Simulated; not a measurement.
# V2NO2 MXene monolayer in a perpendicular field, part 3 of 3

What dipole does a perpendicular field induce in the V2NO2 MXene monolayer? A positive field points along +c.

Plane-wave DFT, PBE-D3(BJ), built-in PAW.

So far, work function, upper face (eV): step 3 (atoms held, field 0) 6.30.

### 7. Single point, field -0.3 V/Å

Input file input.yaml:

```yaml
crystal:
  lattice:
    - [2.8847343716, 0.0, 0.0]
    - [-1.4423671858, 2.498253249, 0.0]
    - [0.0, 0.0, 22.3199339221]
  atoms:
    - { symbol: O, position: [0.3333333333, 0.6666666667, 0.4032270002] }
    - { symbol: V, position: [0.6666666667, 0.3333333333, 0.4479877602], spin: 0.13 }
    - { symbol: "N", position: [0.0, 0.0, 0.5] }
    - { symbol: V, position: [0.3333333333, 0.6666666667, 0.5520122398], spin: 0.13 }
    - { symbol: O, position: [0.6666666667, 0.3333333333, 0.5967729998] }
magnetization:
  spin_polarized: true
kpoints:
  mp_grid: { grid: [18, 18, 1] }
  band_path:
    path: [[0, 0, 0], [0.5, 0, 0], [0.33333333, 0.33333333, 0], [0, 0, 0]]
    npoints: 16
hamiltonian:
  xc: pbe
  dispersion: d3bj
scf:
  occupations: { method: fermi_dirac, width: 0.05 }
  convergence: { dr2_threshold: 1.0e-10 }
efield:
  axis: 3
  dipole_correction: true
  ramp_position: 0.97
  ramp_width: 0.06
  amplitude: -0.3
output:
  dos: { projected: true, e_range: [-6, 5] }
  bader: true
  write_potential: true
  write_density: true
  volumetric_format: npy
  elf: true
```

Command:

```
> dft run input.yaml --threads 2 --pin off --max-ram 3072MiB --backend cpu --events-out ev --progress --plain --runs-dir out
```

Numbers of over 12 decimals in the logs are rounded to 6 here.

The program printed:

```text
[...]
Crystal: 5 atoms, lattice volume = 160.855 Å³
Basis set: ecut = 420 eV, 3111 PW (Γ)
Bands: 27, of which v1, the nominal top of the filled ones, is band 22 counted from 1 (21 counted from 0)
Symmetry: 6 space group operations
k-points: 37 of 324 (time reversal used)
[...]
Starting moments: Σ|m| = 0.26 μB on 2 of 5 sites
[...]
--- Bader charges: 5 sites ---
  site symbol  charge [e]  shift [e]    m [muB]
     0      O     -1.0248     0.0013    -0.0342
     1      V      1.8453     0.0015    -0.6727
     2      N     -1.6168     0.0002     0.0011
     3      V      1.8403     0.0015     0.6915
     4      O     -1.0440     0.0013     0.0363
  estimated error of the sums over rays = 6.3e-4 e
[key lines of the parts left out:]
SCF converged after 33 iterations
Magnetization: 0.0218 μB (21.5109 up, 21.4891 down)
Free energy (F): -7348.496254 eV
Fermi energy:    -0.428024 eV
Dipole field:    D = -0.072672 V/Å  (p = -0.064601 e·Å, saw-weighted, corrected)
```

Run time: 66 s. Hardware: 2 threads of Intel Xeon Platinum 8488C (Sapphire Rapids), shared host; peak memory 0.76 GiB; 2.2 min of CPU time.

The dipole is -0.0646 e·Å.

### 8. Response, atoms held

This step: plane-wave DFT, PBE-D3(BJ), built-in PAW; response to a field along the normal, atoms held.

The dipoles give the slope, and the difference of two potentials shows where the field is screened.

This step gave:

- equivalent conductor thickness p/(ε₀AE): 5.406 Å
- distance between the outer atoms: 4.320 Å

Dipole of the cell against applied field:

| applied field (V/Å) | dipole of the cell (e·Å) |
| --- | --- |
| -0.300 | -0.0646 |
| -0.100 | -0.0215 |
| 0.000 | -9.5e-7 |
| 0.100 | 0.0215 |
| 0.500 | 0.108 |

Total moment against applied field:

| applied field (V/Å) | total moment (μB) |
| --- | --- |
| -0.300 | 0.0218 |
| -0.100 | 0.00729 |
| 0.000 | -2.0e-7 |
| 0.100 | 0.00728 |
| 0.500 | 0.0364 |

Local field over the applied field, running mean. From the potentials at -0.1 and 0.1 V/Å; running mean over 2.5 Å. Local field over applied field against z:

| z (Å) | local field over applied field |
| --- | --- |
| 4.5 | 1.000 |
| 5.0 | 1.000 |
| 5.5 | 0.998 |
| 6.0 | 0.994 |
| 6.5 | 0.977 |
| 7.0 | 0.929 |
| 7.5 | 0.818 |
| 8.0 | 0.661 |
| 8.5 | 0.480 |
| 9.0 | 0.303 |
| 9.5 | 0.155 |
| 10.0 | 0.0653 |
| 10.5 | 0.0244 |
| 11.0 | 0.0139 |
| 11.5 | 0.0157 |
| 12.0 | 0.0350 |
| 12.5 | 0.0898 |
| 13.0 | 0.203 |
| 13.5 | 0.365 |
| 14.0 | 0.546 |
| 14.5 | 0.720 |
| 15.0 | 0.865 |
| 15.5 | 0.952 |
| 16.0 | 0.985 |
| 16.5 | 0.996 |
| 17.0 | 0.999 |
| 17.5 | 1.000 |
| 18.0 | 1.000 |

Electrons, planar mean, per unit field. The induced electron density by z:

| z (Å) | induced electron density (e/Å³ per V/Å) |
| --- | --- |
| 4.5 | 4.0e-7 |
| 5.0 | 1.5e-6 |
| 5.5 | 5.8e-6 |
| 6.0 | 2.3e-5 |
| 6.5 | 8.6e-5 |
| 7.0 | 3.0e-4 |
| 7.5 | 0.00101 |
| 8.0 | 0.00273 |
| 8.5 | 0.00390 |
| 9.0 | 0.00155 |
| 9.5 | 8.1e-4 |
| 10.0 | 4.3e-4 |
| 10.5 | 2.1e-4 |
| 11.0 | 3.5e-5 |
| 11.5 | -2.1e-4 |
| 12.0 | -4.4e-5 |
| 12.5 | -1.6e-4 |
| 13.0 | -0.00175 |
| 13.5 | -0.00205 |
| 14.0 | -0.00394 |
| 14.5 | -0.00198 |
| 15.0 | -6.6e-4 |
| 15.5 | -2.0e-4 |
| 16.0 | -5.4e-5 |
| 16.5 | -1.4e-5 |
| 17.0 | -3.5e-6 |
| 17.5 | -9.1e-7 |
| 18.0 | -2.4e-7 |

By hand: between -0.1 and 0.1 V/Å the dipole changes by 0.04306 e·Å, a slope of 0.2153 e·Å²/V. A perfect conductor of thickness t has p = ε₀AEt, so t = 180.95 × 0.2153 / 7.207 = 5.41 Å (e/ε₀ = 180.95 V·Å, A in Å²).

The induced dipole is that of a conductor 5.41 Å thick.

### 9. The same run with other settings

This step: plane-wave DFT, PBE-D3(BJ), built-in PAW.

An input spoilt on purpose, to show how the run answers: it repeats the earlier run at 0.1 V/Å with scf.max_iter to 3.

input.yaml, as its differences from that of step 7:

```diff
@@ -24,2 +24,3 @@
   convergence: { dr2_threshold: 1.0e-10 }
+  max_iter: 3
 efield:
@@ -29,6 +30,4 @@
   ramp_width: 0.06
-  amplitude: -0.3
+  amplitude: 0.1
 output:
-  dos: { projected: true, e_range: [-6, 5] }
-  bader: true
   write_potential: true
@@ -36,2 +35 @@
   volumetric_format: npy
-  elf: true
```

The program printed:

```text
Engine: dft, x86_64-unknown-linux-gnu
Pseudopotentials: kind: paw
Pseudopotential: O, paw, valence charge 6, recommended cutoff 420 eV (normal), O.paw
Pseudopotential: V, paw, valence charge 13, recommended cutoff 420 eV (normal), V.paw
Pseudopotential: N, paw, valence charge 5, recommended cutoff 420 eV (normal), N.paw
Functional definition: PBE
  parameter kappa = 0.804
  parameter beta = 0.066725
  exchange = pbe_x(kappa = kappa, mu = beta*pi^2/3)
  correlation = pbe_c(beta = beta)
Crystal: 5 atoms, lattice volume = 160.855 Å³
Basis set: ecut = 420 eV, 3111 PW (Γ)
Bands: 27, of which v1, the nominal top of the filled ones, is band 22 counted from 1 (21 counted from 0)
Symmetry: 6 space group operations
k-points: 37 of 324 (time reversal used)
Non-local potential: O, projectors of the file, l = 0: 2, l = 1: 2, l = 2: 1
Non-local potential: V, projectors of the file, l = 0: 3, l = 1: 2, l = 2: 3, l = 3: 1
Non-local potential: N, projectors of the file, l = 0: 2, l = 1: 2, l = 2: 1
PAW form: soft (Blöchl's): semilocal exchange-correlation on the pseudo side does not see the compensation charge
PAW one-centre angular grid: O, 110 points (default); XC on 64 Gauss nodes
PAW one-centre angular grid: V, 590 points (default); XC on 64 Gauss nodes
PAW one-centre angular grid: N, 110 points (default); XC on 64 Gauss nodes
Initial density: superposition of atomic densities (neutral atoms: chi_scale 0, normalization atom, screened)
Starting moments: Σ|m| = 0.26 μB on 2 of 5 sites
Initial wavefunctions: pseudopotential atomic-orbital guess
Functional: x = pbe(κ = 0.804, μ = 0.219515), c = pbe(β = 0.066725)
SCF iter   1: F=—  HF=-7356.539119 eV  |F-HF|=—  |Δ(HF+E_count)|=         —  Δρ=6.39e-2 (↑6.39e-2 ↓6.00e-2)  dr2=2.63e1  dr2_m=1.79e-2  M=0.020 μB ∫|m|=0.038 μB  β_m=0.33  ethr=3.10e-3  p=0.025 e·Å  D=2.80e-2 V/Å  ΔV_dip=-0.62 eV  dr2_dipole=1.70e-4  V_vac-E_F(+/−)=8.34/7.00 eV  ⟨swp⟩=7.1  Hψ=25646  notcnv=0
Mixer restart at iter 1: flushing history
efield: sawtooth ramp at fractional position 0.9700 (set: `efield.ramp_position`, or a place that a band, a saddle search or an elastic batch's reference lends), width 0.0600; the density the first Hamiltonian is built on has a dipole p = 0.025 e·Å; the dipole correction subtracts the counter field D = 2.80e-2 V/Å, which shifts the + side's vacuum level by -0.62 eV against the − side's; the planar-averaged density in the ramp window peaks in size at 2.0e-6 e/Å³
preconditioner: auto → LDOS  [metal: Δε(μ)=0.018 eV  Ē_g=10.985 eV  σ=0.050 eV  W_gap=0.09  n_scr=14 (ndim 8)  ℏωp=15.2 eV  f_vac=0.673  D(μ)=1.71/eV (n_scr^D=8)]
spin=Collinear: LDOS preconditioning applied to the charge; magnetization (m = ρ↑ − ρ↓) channel mixes plain (no charge-response kernel on spin).
SCF iter   2: F=—  HF=-7350.535426 eV  |F-HF|=—  |Δ(HF+E_count)|=    6.00e0  Δρ=3.18e-2 (↑3.18e-2 ↓2.92e-2)  dr2=6.89e0  dr2_m=7.62e-3  M=0.026 μB ∫|m|=0.041 μB  β_m=0.45  ethr=3.10e-3  p=0.023 e·Å  D=2.58e-2 V/Å  ΔV_dip=-0.58 eV  dr2_dipole=1.96e-5  V_vac-E_F(+/−)=7.69/6.30 eV  ⟨swp⟩=7.1  Hψ=18934  notcnv=0
density mixer auto → msr1: a metal under ldos (density of states about μ 1.75 of a free-electron gas's, 14 screened modes)
SCF iter   3: F=—  HF=-7348.324072 eV  |F-HF|=—  |Δ(HF+E_count)|=    2.21e0  Δρ=7.00e-3 (↑6.76e-3 ↓7.00e-3)  dr2=1.67e-1  dr2_m=1.64e-4  M=0.052 μB ∫|m|=0.059 μB  β_m=0.62  ethr=3.10e-3  p=0.021 e·Å  D=2.39e-2 V/Å  ΔV_dip=-0.53 eV  dr2_dipole=2.53e-5  V_vac-E_F(+/−)=7.12/5.69 eV  ⟨swp⟩=7.0  Hψ=19865  notcnv=0
Error: did not converge after 3 iterations: dr2 = 1.67e-1 (threshold 1.00e-10), under the density mixer `msr1`, the choice of which `scf.mixing.algorithm: auto` left to the run (`scf.mixing.algorithm: msr1` with `scf.mixing.negative_modes: turned` runs it from the first mix; on a metal `scf.mixing.preconditioner: ldos` does); raise `scf.max_iter`, which need not help a stalled SCF, or adjust the mixing (`scf.mixing`) or, under a smearing, its width (`scf.occupations.width`, in either direction: another width is another result); this SCF holds its density and magnetisation to the symmetry operations that it keeps, and cannot end on a state that breaks one of them: [rest of the remark cut]
```

Wall time 11 s (2 threads); peak memory 0.62 GiB.

No converged result was reached; the numbers in the log don't describe the system.

The program's message: “Error: did not converge after 3 iterations: dr2 = 1.67e-1 (threshold 1.00e-10), under the density mixer `msr1`, the choice of which `scf.mixing.algorithm: auto` left to the run (`scf.mixing.algorithm: …”

The fault put into the input: too few SCF iterations.

### 10. The same run with other settings

An input spoilt on purpose, to show how the run answers: it repeats the earlier run at 0.1 V/Å with efield.ramp_position from 0.97 to 0.475, and scf.max_iter set to 100.

input.yaml, as its differences from that of step 9:

```diff
@@ -24,3 +24,3 @@
   convergence: { dr2_threshold: 1.0e-10 }
-  max_iter: 3
+  max_iter: 100
 efield:
@@ -28,3 +28,3 @@
   dipole_correction: true
-  ramp_position: 0.97
+  ramp_position: 0.475
   ramp_width: 0.06
```

The program printed:

```text
Engine: dft, x86_64-unknown-linux-gnu
Pseudopotentials: kind: paw
Pseudopotential: O, paw, valence charge 6, recommended cutoff 420 eV (normal), O.paw
Pseudopotential: V, paw, valence charge 13, recommended cutoff 420 eV (normal), V.paw
Pseudopotential: N, paw, valence charge 5, recommended cutoff 420 eV (normal), N.paw
Functional definition: PBE
  parameter kappa = 0.804
  parameter beta = 0.066725
  exchange = pbe_x(kappa = kappa, mu = beta*pi^2/3)
  correlation = pbe_c(beta = beta)
Crystal: 5 atoms, lattice volume = 160.855 Å³
Basis set: ecut = 420 eV, 3111 PW (Γ)
Bands: 27, of which v1, the nominal top of the filled ones, is band 22 counted from 1 (21 counted from 0)
Symmetry: 6 space group operations
k-points: 37 of 324 (time reversal used)
Non-local potential: O, projectors of the file, l = 0: 2, l = 1: 2, l = 2: 1
Non-local potential: V, projectors of the file, l = 0: 3, l = 1: 2, l = 2: 3, l = 3: 1
Non-local potential: N, projectors of the file, l = 0: 2, l = 1: 2, l = 2: 1
PAW form: soft (Blöchl's): semilocal exchange-correlation on the pseudo side does not see the compensation charge
PAW one-centre angular grid: O, 110 points (default); XC on 64 Gauss nodes
PAW one-centre angular grid: V, 590 points (default); XC on 64 Gauss nodes
PAW one-centre angular grid: N, 110 points (default); XC on 64 Gauss nodes
Initial density: superposition of atomic densities (neutral atoms: chi_scale 0, normalization atom, screened)
Starting moments: Σ|m| = 0.26 μB on 2 of 5 sites
Initial wavefunctions: pseudopotential atomic-orbital guess
Functional: x = pbe(κ = 0.804, μ = 0.219515), c = pbe(β = 0.066725)
Error: efield: ion 2 (N) at fractional coordinate 0.5000 along the field axis lies inside the sawtooth ramp with 2 of the planes that the density is read on at each end, [0.4617, 0.5483] — the ramp must sit in vacuum (an ion there feels the fictitious reversed slope); set or move the ramp (efield.ramp_position / ramp_width) or move the geometry
```

Elapsed: 0.28 s, on 2 threads; peak memory 0.44 GiB.

The program refused the input before any cycle.

The program's message: “Error: efield: ion 2 (N) at fractional coordinate 0.5000 along the field axis lies inside the sawtooth ramp with 2 of the planes that the density is read on at each end, [0.4617, 0.5483] — the ramp mu …”

The fault put into the input: the ramp among the atoms.

### 11. Results

```yaml
gap_without_field: none
work_function_upper_face: 6.30 eV
equivalent_conductor_thickness_atoms_held: 5.41 Å
```

**Reading.** The induced dipole equals that of a perfect conductor 5.41 Å thick, while the outer atoms lie 4.32 Å apart. There is no gap over 0.03 eV, with or without the field. The magnetic order is the one reached from the typed start; other orders were not compared. The MXene's terminations sit over the metal atoms of its far layer; the site over carbon or nitrogen, which some compounds prefer, was not run.

[Logs are printed without paths, hosts, clocks, repeated set-up lines and the standing remarks that a program may print on its own settings, such as how far it seeks lower states.]

[Hosts, paths, dates, database ids (printed as entryN), source tags and the programs' standing remarks are cut or masked in the printed files.]

[Maps of the electrostatic potential energy from the program leave out the sawtooth potential of an applied field or a dipole correction, so their vacuum need not be flat; planar profiles and work functions include it.]
